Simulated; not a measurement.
**Mo2C monolayer: modes against uniaxial strain along a, the zigzag direction, with the width clamped**

Aim: how do the optical modes of Mo2C monolayer shift and split under this strain?

Program: an electronic-structure code. Level of theory: DFT PBEsol, scalar-relativistic, plane waves, PAW; PAW set soft_1. Results are calculated unless marked as measured.

## (1) Set-up

The cell holds 3 atoms: 1 C and 2 Mo. Cell: a = 2.950 Å, b = 2.950 Å, c = 28.600 Å, α = 90.0°, β = 90.0°, γ = 120.0°. Vacuum lies along c. The height across the vacuum is the one that the program set for its solve, not the one typed.

## (2) Relaxation

Harmonic phonons are second derivatives at a point where the forces vanish, and they are wanted at zero stress, so atoms and cell are relaxed first. The program lengthens the typed cell of 20.0 Å along the normal to 28.6 Å, as its cut-off of the electrostatics needs, and moves no atom.

input.yaml reads:

```yaml
crystal:
  lattice:
    - [2.95, 0.0, 0.0]
    - [-1.475, 2.55477, 0.0]
    - [0.0, 0.0, 20.0]
  atoms:
    - { symbol: C, position: [0.0, 0.0, 0.5] }
    - { symbol: Mo, position: [0.333333, 0.666667, 0.56] }
    - { symbol: Mo, position: [0.666667, 0.333333, 0.44] }
  periodic: [true, true, false]
kpoints:
  mp_grid: { grid: [18, 18, 1] }
hamiltonian:
  xc: pbesol
  pseudopotentials: { kind: paw, paw: { folder: soft_1 }, xc_functional: pbe }
scf:
  occupations: { method: gaussian, width: 0.1 }
output:
  forces: true
  stress: true
  eigenvalues: true
  write_density: true
  write_potential: true
  elf: true
  volumetric_format: npy
relax:
  adjacent_minimum: "off"
  f_tol: 0.005
  max_steps: 80
  cell: { stress_2d_tol: 0.02 }
```

Command:

```sh
$ dft run input.yaml --threads 4 --pin off --max-ram 16384MiB --backend cpu --events-out ev --progress --plain --runs-dir out
```

Numbers of over 12 decimals in the logs are rounded to 6 here.

Output:

```text
Warning: crystal.periodic: the lattice vector that does not repeat stood 0.000° off the slab's normal, 20.000 Å along it as the deck builds it. The run solves the slab on a vector along the normal, 28.600 Å long, with every atom where it was (on the deck's vector they left 17.60 Å outside them, and the widest stretch free of ions among them is 1.20 Å). A fractional position that the run reports is one of the run's ce [...]
Warning: the atoms were moved onto the symmetric positions of the space group found under crystal.symmetry.tolerance 1.0e-5 (fractional; no operation is sought that the atoms, as they stand in a round, miss by more than twice it, and no atom is moved by as much as it), and the run uses the moved positions. Before a round's move an operation carried an atom to 2.95e-6 Å from where it should land, the largest such dist [...]
crystal.periodic: the lattice vector that does not repeat stood 0.000° off the slab's normal, 20.000 Å along it as the deck builds it. The run solves the slab on a vector along the normal, 28.600 Å long, with every atom where it was (on the deck's vector they left 17.60 Å outside them, and the widest stretch free of ions among them is 1.20 Å). A fractional position that the run reports is one of the run's cell, which [...]
Engine: dft, aarch64-unknown-linux-gnu
Pseudopotentials: kind: paw
Pseudopotential: C, paw, valence charge 4, recommended cutoff 420 eV (normal), soft_1/C.paw
Pseudopotential: Mo, paw, valence charge 14, recommended cutoff 420 eV (normal), soft_1/Mo.paw
Functional definition: PBEsol
  exchange = pbesol_x
  correlation = pbesol_c
Crystal: 3 atoms, lattice volume = 215.546 Å³
Basis set: ecut = 420 eV, 4139 PW (Γ), exchange–correlation on 40×40×384 points (8 copies of the dense FFT grid, shifted against one another)
Bands: 20, of which v1, the nominal top of the filled ones, is band 16 counted from 1 (15 counted from 0)
Symmetry: 12 space group operations
Space group: P-3m1 (ITA 164), of the structure as read, at distance tolerance 6.0e-5 Å
k-points: 37 of 324
Non-local potential: C, projectors of the file, l = 0: 2, l = 1: 2, l = 2: 1
Non-local potential: Mo, projectors of the file, l = 0: 3, l = 1: 2, l = 2: 2, l = 3: 1
PAW form: soft (Blöchl's): semilocal exchange-correlation on the pseudo side does not see the compensation charge
PAW frozen core: C, regenerated for the run's functional, and the local potential with it (the file was generated under x = pbe(κ = 0.804, μ = 0.219515), c = pbe(β = 0.066725))
PAW frozen core: Mo, regenerated for the run's functional, and the local potential with it (the file was generated under x = pbe(κ = 0.804, μ = 0.219515), c = pbe(β = 0.066725))
PAW one-centre angular grid: C, 110 points (default); XC on 64 Gauss nodes
PAW one-centre angular grid: Mo, 590 points (default); XC on 64 Gauss nodes
Initial density: superposition of atomic densities (neutral atoms: chi_scale 0, normalization atom)
Initial wavefunctions: pseudopotential atomic-orbital guess
Functional: x = pbesol(κ = 0.804, μ = 0.123457), c = pbesol(β = 0.046)
SCF iter   1: F=—  HF=-10044.109205 eV  |F-HF|=—  |Δ(HF+E_count)|=         —  Δρ=7.24e-2  dr2=2.18e1  ethr=3.10e-3  ⟨swp⟩=11.6  Hψ=6115  notcnv=0
preconditioner: auto → LDOS  [metal: Δε(μ)=0.048 eV  Ē_g=7.340 eV  σ=0.100 eV  W_gap=0.27  n_scr=18 (ndim 8)  ℏωp=10.1 eV  f_vac=0.744  D(μ)=2.73/eV (n_scr^D=12)  β→1.0]
SCF iter   2: F=—  HF=-10040.227447 eV  |F-HF|=—  |Δ(HF+E_count)|=    3.88e0  Δρ=3.75e-2  dr2=5.41e0  ethr=3.10e-3  ⟨swp⟩=5.3  Hψ=2759  notcnv=0
SCF iter   3: F=—  HF=-10039.186388 eV  |F-HF|=—  |Δ(HF+E_count)|=    1.04e0  Δρ=7.54e-3  dr2=2.40e-1  ethr=3.10e-3  ⟨swp⟩=5.0  Hψ=2612  notcnv=0  defer=5
SCF iter   4: F=—  HF=-10039.123389 eV  |F-HF|=—  |Δ(HF+E_count)|=   6.30e-2  Δρ=1.86e-3  dr2=8.01e-3  ethr=7.51e-4  ⟨swp⟩=3.2  Hψ=2008  notcnv=0  defer=4
SCF iter   5: F=—  HF=-10039.125300 eV  |F-HF|=—  |Δ(HF+E_count)|=   1.91e-3  Δρ=5.19e-4  dr2=5.10e-4  ethr=2.50e-5  ⟨swp⟩=3.7  Hψ=1744  notcnv=0  defer=4
SCF iter   6: F=—  HF=-10039.125406 eV  |F-HF|=—  |Δ(HF+E_count)|=   1.06e-4  Δρ=1.42e-4  dr2=4.24e-5  ethr=1.59e-6  ⟨swp⟩=4.1  Hψ=1708  notcnv=0  defer=4
SCF iter   7: F=—  HF=-10039.125591 eV  |F-HF|=—  |Δ(HF+E_count)|=   1.85e-4  Δρ=3.40e-5  dr2=3.89e-6  ethr=1.33e-7  ⟨swp⟩=4.0  Hψ=1779  notcnv=0  defer=4
SCF iter   8: F=—  HF=-10039.125592 eV  |F-HF|=—  |Δ(HF+E_count)|=   6.02e-7  Δρ=1.10e-5  dr2=4.18e-7  ethr=1.22e-8  ⟨swp⟩=3.7  Hψ=1670  notcnv=0  defer=4
iter 9 did not close the SCF: its close was put off until two iterations running show no level that it waits for move by more than its bar (scf_convergence_deferred on its scf_iter line)
SCF iter   9: F=-10039.125592 eV  HF=-10039.125592 eV  |F-HF|=1.53e-8  |Δ(HF+E_count)|=   3.42e-7  Δρ=2.23e-6  dr2=1.45e-8  ethr=3.13e-10  ⟨swp⟩=23.3  Hψ=9996  notcnv=0
SCF iter  10: F=-10039.125592 eV  HF=-10039.125592 eV  |F-HF|=3.55e-9  |Δ(HF+E_count)|=   1.81e-8  Δρ=3.69e-7  dr2=6.07e-10  ethr=4.52e-11  ⟨swp⟩=11.8  Hψ=6845  notcnv=0
SCF 1 converged in 10 iterations: F = -10039.125592 eV  dr2 = 6.07e-10
  greatest PAW one-centre occupation: 0.999 electrons in one spin orbital (limit 2), on the Mo atom at site 2 (counted from 0), in its partial waves of l = 0
relax step   1: F+E_penalty+E_count = -10039.12559225 eV  Δ(F+E_penalty+E_count) = +0.000e0 eV  max|allowed force component| = 4.034e-1 eV/Å  Δτ_max = 0.0000 Å  P = -2.113 N/m  Ω = 215.546 Å³  fix = [c, alpha, beta]  reactions: c +0.000 N/m  (10 SCF iters, dr2 threshold 1.00e-7 eV, accepted)
Crystal: 3 atoms, lattice volume = 213.868 Å³
Basis set: ecut = 420 eV, 4127 PW (Γ), exchange–correlation on 40×40×384 points (8 copies of the dense FFT grid, shifted against one another)
Initial density: handed on by an earlier stage of this run
Initial wavefunctions: those handed on with the density
iter 1 solved again at ethr=3.91e-5 eV; its pass at ethr=3.10e-3 eV (dr2=1.25e-2 eV) is discarded
SCF iter   1: F=—  HF=-10039.136238 eV  |F-HF|=—  |Δ(HF+E_count)|=         —  Δρ=1.70e-3  dr2=1.09e-2  ethr=3.91e-5  ⟨swp⟩=3.5  Hψ=6615  notcnv=0
preconditioner: auto → LDOS  [metal: Δε(μ)=0.056 eV  Ē_g=5.938 eV  σ=0.100 eV  W_gap=0.31  n_scr=18 (ndim 8)  ℏωp=10.2 eV  f_vac=0.753  D(μ)=2.09/eV (n_scr^D=12)  β→1.0]
SCF iter   2: F=—  HF=-10039.136117 eV  |F-HF|=—  |Δ(HF+E_count)|=   1.21e-4  Δρ=1.53e-3  dr2=1.04e-2  ethr=3.41e-5  ⟨swp⟩=3.1  Hψ=1348  notcnv=0
SCF iter   3: F=—  HF=-10039.134281 eV  |F-HF|=—  |Δ(HF+E_count)|=   1.84e-3  Δρ=1.55e-4  dr2=1.30e-4  ethr=3.25e-5  ⟨swp⟩=2.8  Hψ=1247  notcnv=0
SCF iter   4: F=—  HF=-10039.134432 eV  |F-HF|=—  |Δ(HF+E_count)|=   1.51e-4  Δρ=3.80e-5  dr2=2.54e-6  ethr=4.05e-7  ⟨swp⟩=3.7  Hψ=1701  notcnv=0
SCF iter   5: F=-10039.134434 eV  HF=-10039.134434 eV  |F-HF|=1.75e-7  |Δ(HF+E_count)|=   1.91e-6  Δρ=1.19e-5  dr2=2.68e-7  ethr=9.37e-10  ⟨swp⟩=24.3  Hψ=10372  notcnv=0
SCF 2 converged in 5 iterations: F = -10039.134434 eV  dr2 = 2.68e-7
relax step   2: F+E_penalty+E_count = -10039.13443370 eV  Δ(F+E_penalty+E_count) = -8.841e-3 eV  max|allowed force component| = 6.153e-3 eV/Å  Δτ_max = 0.0139 Å  P = +0.561 N/m  Ω = 213.868 Å³  energy of the carried Pulay correction = +1.793e-4 eV  fix = [c, alpha, beta]  reactions: c +0.000 N/m  (5 SCF iters, dr2 threshold 3.00e-7 eV, accepted)
Crystal: 3 atoms, lattice volume = 214.949 Å³
iter 1 solved again at ethr=9.64e-7 eV; its pass at ethr=3.10e-3 eV (dr2=3.08e-4 eV) is discarded
SCF iter   1: F=—  HF=-10039.135286 eV  |F-HF|=—  |Δ(HF+E_count)|=         —  Δρ=4.47e-4  dr2=2.79e-4  ethr=9.64e-7  ⟨swp⟩=5.3  Hψ=7311  notcnv=0
preconditioner: auto → LDOS  [metal: Δε(μ)=0.085 eV  Ē_g=5.901 eV  σ=0.100 eV  W_gap=0.45  n_scr=18 (ndim 8)  ℏωp=10.1 eV  f_vac=0.754  D(μ)=2.10/eV (n_scr^D=12)  β→1.0]
SCF iter   2: F=—  HF=-10039.135393 eV  |F-HF|=—  |Δ(HF+E_count)|=   1.08e-4  Δρ=1.59e-4  dr2=5.07e-5  ethr=8.72e-7  ⟨swp⟩=3.8  Hψ=1716  notcnv=0
SCF iter   3: F=—  HF=-10039.135393 eV  |F-HF|=—  |Δ(HF+E_count)|=   7.19e-7  Δρ=5.57e-5  dr2=8.36e-6  ethr=1.59e-7  ⟨swp⟩=3.8  Hψ=1737  notcnv=0
SCF iter   4: F=—  HF=-10039.135392 eV  |F-HF|=—  |Δ(HF+E_count)|=   7.25e-7  Δρ=1.64e-5  dr2=7.51e-7  ethr=2.61e-8  ⟨swp⟩=3.1  Hψ=1366  notcnv=0
SCF iter   5: F=-10039.135392 eV  HF=-10039.135392 eV  |F-HF|=2.67e-8  |Δ(HF+E_count)|=   1.20e-7  Δρ=4.60e-6  dr2=1.01e-7  ethr=9.37e-10  ⟨swp⟩=21.1  Hψ=9473  notcnv=0
SCF 3 converged in 5 iterations: F = -10039.135392 eV  dr2 = 1.01e-7
relax step   3: F+E_penalty+E_count = -10039.13539211 eV  Δ(F+E_penalty+E_count) = -9.584e-4 eV  max|allowed force component| = 2.290e-2 eV/Å  Δτ_max = 0.0056 Å  P = +0.208 N/m  Ω = 214.949 Å³  energy of the carried Pulay correction = +6.368e-5 eV  fix = [c, alpha, beta]  reactions: c +0.000 N/m  (5 SCF iters, dr2 threshold 3.00e-7 eV, accepted)
[...]
relax step   4: F+E_penalty+E_count = -10039.13580653 eV  Δ(F+E_penalty+E_count) = -4.144e-4 eV  max|allowed force component| = 1.981e-3 eV/Å  Δτ_max = 0.0097 Å  P = +0.016 N/m  Ω = 216.353 Å³  energy of the carried Pulay correction = -8.580e-5 eV  fix = [c, alpha, beta]  reactions: c +0.000 N/m  (6 SCF iters, dr2 threshold 7.06e-8 eV, accepted)
Initial wavefunctions: pseudopotential atomic-orbital guess (no wavefunctions were taken with the density)
iter 1 solved again at ethr=1.78e-7 eV; its pass at ethr=3.10e-3 eV (dr2=5.70e-5 eV) is discarded
SCF iter   1: F=—  HF=-10039.135680 eV  |F-HF|=—  |Δ(HF+E_count)|=         —  Δρ=1.39e-5  dr2=2.87e-8  ethr=1.78e-7  ⟨swp⟩=7.0  Hψ=10033  notcnv=0
eigensolver tolerance schedule: the retry pair's looser diagonalisation over-reported the residual by 1984.67 of it (diagonalisation noise at 0.13 of the residual, at the tolerance the schedule requests for it); recorded, not acted on — ethr = c·dr2/N_el stays at c = 1.0e-1
preconditioner: auto → LDOS  [metal: Δε(μ)=0.061 eV  Ē_g=5.896 eV  σ=0.100 eV  W_gap=0.33  n_scr=18 (ndim 8)  ℏωp=10.1 eV  f_vac=0.754  D(μ)=2.38/eV (n_scr^D=12)  β→1.0]
SCF iter   2: F=—  HF=-10039.135887 eV  |F-HF|=—  |Δ(HF+E_count)|=   2.07e-4  Δρ=1.61e-6  dr2=7.12e-9  ethr=8.97e-11  ⟨swp⟩=5.2  Hψ=2563  notcnv=0
SCF iter   3: F=—  HF=-10039.135887 eV  |F-HF|=—  |Δ(HF+E_count)|=   5.35e-8  Δρ=6.43e-7  dr2=1.61e-9  ethr=2.23e-11  ⟨swp⟩=3.2  Hψ=1631  notcnv=0
SCF iter   4: F=—  HF=-10039.135887 eV  |F-HF|=—  |Δ(HF+E_count)|=   3.64e-8  Δρ=3.62e-7  dr2=4.70e-10  ethr=5.03e-12  ⟨swp⟩=3.4  Hψ=1649  notcnv=0
SCF iter   5: F=—  HF=-10039.135887 eV  |F-HF|=—  |Δ(HF+E_count)|=   2.38e-8  Δρ=3.01e-7  dr2=6.18e-11  ethr=1.47e-12  ⟨swp⟩=2.9  Hψ=1265  notcnv=0
SCF iter   6: F=—  HF=-10039.135887 eV  |F-HF|=—  |Δ(HF+E_count)|=   1.10e-7  Δρ=8.72e-8  dr2=1.15e-11  ethr=1.00e-12  ⟨swp⟩=2.1  Hψ=980  notcnv=0
SCF iter   7: F=-10039.135887 eV  HF=-10039.135887 eV  |F-HF|=1.36e-9  |Δ(HF+E_count)|=   1.66e-8  Δρ=1.59e-8  dr2=5.50e-13  ethr=1.00e-12  ⟨swp⟩=14.2  Hψ=5745  notcnv=0
SCF 5 converged in 7 iterations: F = -10039.135887 eV  dr2 = 5.50e-13
relax step   5: F+E_penalty+E_count = -10039.13588665 eV  Δ(F+E_penalty+E_count) = -8.012e-5 eV  max|allowed force component| = 2.019e-3 eV/Å  Δτ_max = 0.0000 Å  P = +0.018 N/m  Ω = 216.353 Å³  fix = [c, alpha, beta]  reactions: c +0.000 N/m  stress off target by 1.80e-2 N/m on what of the cell is left free  SCF on the basis re-selected at this cell (its energy is not comparable with the rows above)  (7 SCF iters)
basis re-selected at this cell: Δ(F+E_penalty+E_count) = -8.012e-5 eV, ΔP = +0.002 N/m vs the last step (what re-selecting the basis moved, of the pressure what is left beyond the Pulay correction that the steps carried, after the strain that the cell walked since its last selection, with what the two solves' SCF thresholds leave and, on support functions, any second-order correction that the steps lacked; it is no m [...]
SCF converged after 7 iterations
Free energy (F): -10039.135887 eV
Harris-Foulkes:  -10039.135887 eV  (|F-HF|=1.36e-9)
Internal energy: -10039.123964 eV  (E = F + TS)
E sigma→0 (E₀):  -10039.129925 eV
Entropy (-TS):   -0.011923 eV (-3.974 meV/atom)
Fermi energy:    -5.007417 eV
--- Per-component energies (eV) ---
  E_band       = -900.252105
  E_kinetic    = 931.054106
  E_local      = -72551.544764  (includes V_loc(G=0)·N_el)
  E_nonlocal   = 325.161548
  E_hartree    = 35609.381439
  E_xc         = -395.706148
  E_vxc        = -494.323539  (∫ρ·V_xc dr)
  E_paw        = -6404.709820  (= ΣΔE_a)
  E_vpaw       = -329.362428  (= ΣTr[D̂ρ^β])
  E_aug_tail   = 0.000126  (compensation charges beyond the density's cutoff)
  E_ewald      = 32446.799848
  E_core_change = 0.439700  (= ΣΔE_core)
  E_smearing   = -0.011923  (= −TS)
  E_closure    = -0.000000  (closes the sum)
  Σ components = -10039.135887   (vs F -10039.135887, Δ=0.00e0)
--- Forces (eV/Å), atoms counted from 1 ---
  atom   1  C     -0.00000000     0.00000000     0.00000000
  atom   2  Mo     0.00000000     0.00000000    -0.00201936
  atom   3  Mo     0.00000000    -0.00000000     0.00201936
  max |Σ_I F_I| component: 4.34e-19 eV/Å
--- 2D stress c σ (N/m, compression-positive) ---
        0.017977       0.000000       0.000000
        0.000000       0.017977      -0.000000
        0.000000      -0.000000       0.000000
  P = ½ c Tr σ = 0.0180 N/m
--- Band table (eV; the first three rows and the last of 37) ---
  k-point 0: bands = [... 12 lower, -7.2230, -6.3838, -6.3838, -5.7136, -5.6485, -4.7830, -4.7830, -3.7071]
  k-point 1: bands = [... 12 lower, -7.2028, -6.5551, -6.3117, -5.7698, -5.5965, -4.8287, -4.8038, -3.6345]
  k-point 2: bands = [... 12 lower, -7.2035, -6.8608, -6.1045, -6.0496, -5.4873, -4.8864, -4.7064, -3.4812]
  k-point 36: bands = [... 12 lower, -6.8820, -6.7257, -6.7257, -5.4709, -3.7811, -3.7811, -2.1911, -2.1911]
--- Relaxed structure (4 steps of the walk, 4 accepted, 1 SCFs on fresh bases) ---
  F+E_penalty+E_count = -10039.13588665 eV   max|allowed force component| = 2.019e-3 eV/Å   (the final SCF, on the basis selected at the relaxed cell)
  cell:  # Å, volume = 216.3535 Å³
    - [2.955518, 0.0, 0]
    - [-1.477759, 2.559554, 0]
    - [0, 0, 28.6]
  atoms:
    - { symbol: C, position: [0, 0, 0.349650] }
    - { symbol: Mo, position: [0.333333, 0.666667, 0.390587] }
    - { symbol: Mo, position: [0.666667, 0.333333, 0.308713] }
```

Wall time 14 s (4 threads of Arm Neoverse V2, shared host); peak memory 0.57 GiB; 53 s of CPU time.

The steps of the relaxation:

| step | energy less that of the first step (eV) | largest force component (eV/Å) | volume (Å³) |
| --- | --- | --- | --- |
| 1 | 0.0000 | 0.4034 | 215.55 |
| 2 | -0.0088 | 0.0062 | 213.87 |
| 3 | -0.0098 | 0.0229 | 214.95 |
| 4 | -0.0102 | 0.0020 | 216.35 |
| 5* | -0.0103 | 0.0020 | 216.35 |

Relaxation steps marked * repeat the geometry before them on a plane-wave basis chosen anew for their cell, so energy and pressure can jump there.

Forces are held to the 12 operations that the run works with; a distortion that breaks them can't arise in this run.

| cell as run | before | after | change |
| --- | --- | --- | --- |
| a (Å) | 2.950 | 2.956 | +0.2 % |
| b (Å) | 2.950 | 2.956 | +0.2 % |

The atoms that moved most (Å, along periodic axes as changes of fractional coordinates times the final cell, across vacuum about the mean position):

| atom | dx | dy | dz | length |
| --- | --- | --- | --- | --- |
| Mo3 | 0.000 | 0.000 | 0.029 | 0.029 |
| Mo2 | 0.000 | 0.000 | -0.029 | 0.029 |

Final coordinates:

```cif
data_structure
_symmetry_space_group_name_H-M 'P 1'
_symmetry_Int_Tables_number 1
_cell_length_a 2.9555
_cell_length_b 2.9555
_cell_length_c 28.6000
_cell_angle_alpha 90.000
_cell_angle_beta 90.000
_cell_angle_gamma 120.000
_cell_volume 216.35
loop_
_atom_site_label
_atom_site_type_symbol
_atom_site_fract_x
_atom_site_fract_y
_atom_site_fract_z
_atom_site_occupancy
C1 C 0.00000 0.00000 0.34965 1
Mo2 Mo 0.33333 0.66667 0.39059 1
Mo3 Mo 0.66667 0.33333 0.30871 1
```

This step gave:

| Quantity | Value |
| --- | --- |
| gap on the k-mesh | 0 eV |
| area per atom | 2.522 Å² |

Electrostatic potential energy in the ac plane at fractional y = 0.333, with atoms of Mo within 0.2 Å of it. With pseudopotentials it is smooth inside the atoms' cores, unlike the true potential.

Values in eV, 24 rows by 15 columns, each cell a mean:
```
  0   0   0   0   0   0   0   0   0   0   0   0   0   0   0
  0   0   0   0   0   0   0   0   0   0   0   0   0   0   0
  0   0   0   0   0   0   0   0   0   0   0   0   0   0   0
  0   0   0   0   0   0   0   0   0   0   0   0   0   0   0
  0   0   0   0   0   0   0   0   0   0   0   0   0   0   0
  0   0   0   0   0   0   0   0   0   0   0   0   0   0   0
  0   0   0   0   0   0   0   0   0   0   0   0   0   0   0
  0   0   0   0   0   0   0   0   0   0   0   0   0   0   0
  0   0   0   0   0   0   0   0   0   0   0   0   0   0   0
  0   0   0   0   0   0   0   0   0   0   0   0   0   0   0
  0   0   0   0   0   0   0   0   0   0   0   0   0   0   0
  0   0   0   0   0   0   0   0   0   0   0   0   0   0   0
  0   0   0   0   0   0   0   0   0   0   0   0   0   0   0
 -4  -5  -5  -5  -5  -4  -3  -2  -1  -1  -1  -1  -1  -2  -3
-16 -22 -26 -26 -22 -16 -11  -7  -5  -4  -4  -4  -5  -7 -11
-10 -10 -11 -11 -10  -9 -10 -12 -14 -15 -15 -15 -14 -12 -10
-17  -9  -6  -6  -9 -17 -29 -32 -32 -32 -32 -32 -32 -32 -29
 -4  -3  -2  -2  -3  -4  -7 -11 -14 -15 -16 -15 -14 -11  -7
  0   0   0   0   0   0   0  -1  -1  -1  -1  -1  -1  -1   0
  0   0   0   0   0   0   0   0   0   0   0   0   0   0   0
  0   0   0   0   0   0   0   0   0   0   0   0   0   0   0
  0   0   0   0   0   0   0   0   0   0   0   0   0   0   0
  0   0   0   0   0   0   0   0   0   0   0   0   0   0   0
  0   0   0   0   0   0   0   0   0   0   0   0   0   0   0
```
Columns run along a (3.0 Å; values clipped at the 3rd and 97th percentile), rows up along c (28.6 Å). Atoms in or near the plane, at fractional coordinates: Mo at (0.67, 0.31).

ELF in the ac plane at fractional y = 0.333, with atoms of Mo within 0.2 Å of it. It is the smooth field of the valence electrons, not physical close to the nuclei.

Values, 24 rows by 15 columns, each cell a mean:
```
0.00 0.00 0.00 0.00 0.00 0.00 0.00 0.00 0.00 0.00 0.00 0.00 0.00 0.00 0.00
0.00 0.00 0.00 0.00 0.00 0.00 0.00 0.00 0.00 0.00 0.00 0.00 0.00 0.00 0.00
0.00 0.00 0.00 0.00 0.00 0.00 0.00 0.00 0.00 0.00 0.00 0.00 0.00 0.00 0.00
0.00 0.00 0.00 0.00 0.00 0.00 0.00 0.00 0.00 0.00 0.00 0.00 0.00 0.00 0.00
0.00 0.00 0.00 0.00 0.00 0.00 0.00 0.00 0.00 0.00 0.00 0.00 0.00 0.00 0.00
0.00 0.00 0.00 0.00 0.00 0.00 0.00 0.00 0.00 0.00 0.00 0.00 0.00 0.00 0.00
0.00 0.00 0.00 0.00 0.00 0.00 0.00 0.00 0.00 0.00 0.00 0.00 0.00 0.00 0.00
0.00 0.00 0.00 0.00 0.00 0.00 0.00 0.00 0.00 0.00 0.00 0.00 0.00 0.00 0.00
0.00 0.00 0.00 0.00 0.00 0.00 0.00 0.00 0.00 0.00 0.00 0.00 0.00 0.00 0.00
0.00 0.00 0.00 0.00 0.00 0.00 0.00 0.00 0.00 0.00 0.00 0.00 0.00 0.00 0.00
0.00 0.00 0.00 0.00 0.00 0.00 0.00 0.00 0.00 0.00 0.00 0.00 0.00 0.00 0.00
0.01 0.01 0.01 0.01 0.01 0.01 0.01 0.01 0.01 0.01 0.01 0.01 0.01 0.01 0.01
0.11 0.10 0.09 0.09 0.10 0.11 0.12 0.14 0.15 0.17 0.17 0.17 0.15 0.14 0.12
0.23 0.20 0.19 0.19 0.20 0.23 0.28 0.35 0.41 0.46 0.48 0.46 0.41 0.35 0.28
0.24 0.30 0.34 0.34 0.30 0.24 0.21 0.25 0.33 0.41 0.44 0.41 0.33 0.25 0.21
0.41 0.49 0.54 0.54 0.49 0.41 0.33 0.29 0.28 0.28 0.28 0.28 0.28 0.29 0.33
0.24 0.25 0.35 0.35 0.25 0.24 0.43 0.64 0.70 0.62 0.55 0.63 0.70 0.64 0.43
0.23 0.35 0.44 0.44 0.35 0.23 0.17 0.17 0.20 0.22 0.23 0.22 0.20 0.17 0.17
0.12 0.16 0.18 0.18 0.16 0.12 0.08 0.05 0.03 0.02 0.02 0.02 0.03 0.05 0.08
0.01 0.01 0.02 0.02 0.01 0.01 0.01 0.01 0.01 0.01 0.01 0.01 0.01 0.01 0.01
0.00 0.00 0.00 0.00 0.00 0.00 0.00 0.00 0.00 0.00 0.00 0.00 0.00 0.00 0.00
0.00 0.00 0.00 0.00 0.00 0.00 0.00 0.00 0.00 0.00 0.00 0.00 0.00 0.00 0.00
0.00 0.00 0.00 0.00 0.00 0.00 0.00 0.00 0.00 0.00 0.00 0.00 0.00 0.00 0.00
0.00 0.00 0.00 0.00 0.00 0.00 0.00 0.00 0.00 0.00 0.00 0.00 0.00 0.00 0.00
```
Columns run along a (3.0 Å), rows up along c (28.6 Å). Atoms in or near the plane, at fractional coordinates: Mo at (0.67, 0.31).

(Part 1 of 3 ends here.)

[Logs are printed without paths, hosts, clocks, repeated set-up lines and the standing remarks that a program may print on its own settings, such as how far it seeks lower states.]

[Hosts, paths, dates, database ids (printed as entryN), source tags and the programs' standing remarks are cut or masked in the printed files.]
